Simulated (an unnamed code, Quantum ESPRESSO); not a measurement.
# Computing U for Mn in MnI2 monolayer, part 3 of 3

Wanted: U for Mn in MnI2 monolayer without fitting to experiment, with its cost and its spread between recipes.

functionals named at each step; plane waves, U on orthogonalised atomic orbitals unless named otherwise, collinear spin, no spin–orbit coupling.

So far, computed U (eV): step 5 (PBE, q = 0 alone, QE, GBRV, PBE+U(LR), Quantum ESPRESSO) 3.73; step 9 (PBE, q-mesh 2×2×1, QE, GBRV, PBE+U(LR), Quantum ESPRESSO) 3.94; step 11 (PBE, q-mesh 2×2×1, QE, PseudoDojo, PBE+U(LR), Quantum ESPRESSO) 3.51; step 13 (PBE, q-mesh 2×2×1, PseudoDojo in the unnamed code, PBE+U(LR)) 3.52; step 14 (PBE, q-mesh 2×2×1, atomic projectors, QE, GBRV, PBE+U(LR), Quantum ESPRESSO) 2.90.

## 15. PBE, q-mesh 2×2×1, from U = 5 eV, QE, GBRV

Level of this step: PBE with U on Mn d by linear response, ortho-atomic projectors, GBRV potentials (Quantum ESPRESSO).

The response is now measured on a state that already has a U. Where the value that comes out equals the one put in, U is self-consistent. hp.x does this by perturbation theory on a saved ground state with the starting U. Its pw.x runs are not shown.

hp.in

```
&inputhp
  prefix = 'pw'
  outdir = './tmp/'
  nq1 = 2, nq2 = 2, nq3 = 1
  conv_thr_chi = 1.0e-06
  iverbosity = 2
/
```

On the command line:

```console
> OMP_NUM_THREADS=1 mpirun -n 4 hp.x -nk 4 -in hp.in > hp.out
```

Numbers of over 12 decimals in the logs are rounded to 6 here.

What it wrote:

```text
[banner, memory and clock lines left out]
Program HP v.7.5 starts
[...]
Calculation of Hubbard parameters using the HP code based on DFPT
[...]
Exchange-correlation= PBE
[...]
unit-cell volume          =     1861.9487 (a.u.)^3
     number of atoms/cell      =             3
[...]
Input Hubbard parameters (in eV):
[...]
The grid of q-points ( 2, 2, 1)  (  2 q-points ) :
[...]
chi:   1  -0.0707127429
[...]
atom #  1   q point #   2   iter #   8
      chi:   1  -0.0564439945   residue:    0.0000210270
[...]
atom #  1   q point #   2   iter #   9
      chi:   1  -0.0564445550   residue:    0.0000005605
[...]
CONVERGENCE HAS BEEN REACHED
[...]
q #   1 =  0.000000000   0.000000000   0.000000000
[...]
q #   2 =  0.000000000  -0.577350270   0.000000000
[...]
Post-processing calculation of Hubbard parameters ...
[...]
```

Site by site:

| site | electrons | χ₀ (1/eV) | χ (1/eV) | U (eV) |
| --- | --- | --- | --- | --- |
| Mn (site 1 of hp.x) | 5.206 | -0.07042 | -0.05649 | 3.50 |

For Mn the on-site elements alone give 1/χ₀ − 1/χ = 3.50 eV, and the program reports 3.50 eV from the full matrices.

Hubbard_parameters.dat:

```text
=-------------------------------------------------------------------------------=

                                 Hubbard U parameters:

       site n.  type  label  spin  new_type  new_label  manifold  Hubbard U (eV)
         1        1   Mn       1      1         Mn         3d       3.5015

  =-------------------------------------------------------------------------------=

          chi0 matrix :
   -0.070424    0.000289    0.000289    0.000289

    0.000289   -0.070424    0.000289    0.000289

    0.000289    0.000289   -0.070424    0.000289

    0.000289    0.000289    0.000289   -0.070424

          chi matrix :
   -0.056491   -0.000046   -0.000046   -0.000046

   -0.000046   -0.056491   -0.000046   -0.000046

   -0.000046   -0.000046   -0.056491   -0.000046

   -0.000046   -0.000046   -0.000046   -0.056491

        chi0^{-1} matrix :
  -14.200528   -0.058805   -0.058805   -0.058805

   -0.058805  -14.200528   -0.058805   -0.058805

   -0.058805   -0.058805  -14.200528   -0.058805

   -0.058805   -0.058805   -0.058805  -14.200528

        chi^{-1} matrix :
  -17.701983    0.014518    0.014518    0.014518

    0.014518  -17.701983    0.014518    0.014518

    0.014518    0.014518  -17.701983    0.014518

    0.014518    0.014518    0.014518  -17.701983

         Hubbard matrix :
    3.501455   -0.073323   -0.073323   -0.073323

   -0.073323    3.501455   -0.073323   -0.073323

   -0.073323   -0.073323    3.501455   -0.073323

   -0.073323   -0.073323   -0.073323    3.501455
```

U on Mn is 3.50 eV here against 3.94 eV (-11 %) in the run that differs in the starting U alone (PBE, q-mesh 2×2×1, QE, GBRV).

The response is measured on a state that is ferromagnetic, 4.7 μB.

## 16. PBE, q-mesh 2×2×1, with V, QE, GBRV

With the ligand p shell among the responding shells, the off-diagonal response gives the inter-site V too, and the on-site U can change with the larger space. hp.x does this by perturbation theory on a saved ground state with a vanishing U. Its pw.x runs are not shown.

hp.in is that of step 15.

What it wrote:

```text
Program HP v.7.5 starts
[...]
Calculation of Hubbard parameters using the HP code based on DFPT
[...]
Exchange-correlation= PBE
[...]
unit-cell volume          =     1861.9487 (a.u.)^3
     number of atoms/cell      =             3
[...]
Input Hubbard parameters (in eV):
[...]
The grid of q-points ( 2, 2, 1)  (  2 q-points ) :
[...]
Calculation for q #   1 = (   0.0000000   0.0000000   0.0000000 )
[...]
Atomic wfc used for the projector on the Hubbard manifold are orthogonalized
[...]
chi:   1   0.0745186933
      chi:   2  -0.2253590835
      chi:   3   0.0202733408
[...]
atom #  2   q point #   1   iter #   5
[...]
chi:   2  -0.0964592413   residue:    0.0021621343
      chi:   3   0.0019565639   residue:    0.0001113257
[...]
atom #  2   q point #   1   iter #   6
```

The run was stopped unfinished when the time set aside for it ran out, so what it printed is not taken as a result.

## 17. LDA, q-mesh 2×2×1, QE, GBRV

U mends what the functional lacks, so it depends on the functional. hp.x does this by perturbation theory on a saved ground state with a vanishing U. Its pw.x runs are not shown.

The potential files are GBRV's for LDA; pw.x takes the functional from them.

hp.in is that of step 16.

What it wrote:

```text
Program HP v.7.5 starts
[...]
Calculation of Hubbard parameters using the HP code based on DFPT
[...]
Exchange-correlation= PZ
[...]
unit-cell volume          =     1861.9487 (a.u.)^3
     number of atoms/cell      =             3
[...]
Input Hubbard parameters (in eV):
[...]
The grid of q-points ( 2, 2, 1)  (  2 q-points ) :
[...]
Calculation for q #   1 = (   0.0000000   0.0000000   0.0000000 )
[...]
12 Sym. Ops., with inversion, found
[...]
number of k points=    26
[...]
Number of occupied Hubbard levels =    5.3987
     Atomic wfc used for Hubbard projectors are orthogonalized
[...]
G cutoff =  563.5432  ( 214813 G-vectors)     FFT grid: ( 48, 48,216)
     G cutoff =  281.7716  (  75977 G-vectors)  smooth grid: ( 36, 36,150)
[...]
Atomic wfc used for the projector on the Hubbard manifold are orthogonalized
[...]
atom #  1   q point #   2   iter #   1
      chi:   1  -0.1820051813
[...]
atom #  1   q point #   2   iter #   2
```

The run was stopped unfinished when the time set aside for it ran out, so what it printed is not taken as a result.

## 18. Side by side

3 further runs (changed inputs) did not converge, ran out of time or were refused, and are not shown.

| run | k-mesh | state of the response | U(Mn) (eV) | largest moment at that U (μB) | CPU time |
| --- | --- | --- | --- | --- | --- |
| PBE, q = 0 alone, QE, GBRV | 5×5×1 | ferromagnetic, 4.5 μB | 3.73 | 4.65 | - |
| PBE, q-mesh 2×2×1, QE, GBRV | 6×6×1 | ferromagnetic, 4.5 μB | 3.94 | 4.66 | - |
| PBE, q-mesh 2×2×1, QE, PseudoDojo | 6×6×1 | ferromagnetic, 4.5 μB | 3.51 | - | - |
| PBE, q-mesh 2×2×1, PseudoDojo in the unnamed code | 6×6×1 | chosen order | 3.52 | 4.65 | 4.6 min |
| PBE, q-mesh 2×2×1, atomic projectors, QE, GBRV | 6×6×1 | ferromagnetic, 4.5 μB | 2.90 | 4.62 | - |
| PBE, q-mesh 2×2×1, from U = 5 eV, QE, GBRV | 6×6×1 | ferromagnetic, 4.7 μB | 3.50 | 4.64 | - |

## 19. Results

```yaml
range_of_u_mn_over_these_recipes: 2.90 to 3.94 eV
```

**Reading.** Linear response puts U for Mn in MnI2 monolayer at 3.9 eV (PBE, q-mesh 2×2×1, QE, GBRV), and the recipes tried spread from 2.9 to 3.9 eV. With q = 0 alone hp.x shifts all images of a site together, so that value is not converged; nor was the finest mesh tested against a denser one. On PseudoDojo potentials with orthogonalised projectors and one q-mesh the two programs give 3.52 eV (unnamed code) and 3.51 eV (Quantum ESPRESSO). The unnamed code interpolates the responses before it inverts them and hp.x does not; the unnamed code's matrix without that step has 3.52 eV. The potentials matter too, since they supply the orbitals: 3.94 eV with GBRV and 3.51 eV with PseudoDojo. The magnetic states on which the responses were measured: ferromagnetic, 4.5 μB, chosen order and ferromagnetic, 4.7 μB; 2 starts finished among the 2 run to choose the order.

[Logs and program files are shortened in this print: banners, set-up blocks, solver, clock and traceback lines can be left out without a mark of their own.]

[Logs are printed without paths, hosts, clocks, repeated set-up lines and the standing remarks that a program may print on its own settings, such as how far it seeks lower states.]

[Hosts, paths, dates, database ids (printed as entryN), source tags and the programs' standing remarks are cut or masked in the printed files.]

[Where a cell is said to come from a database of computed structures, the database is the Materials Project.]
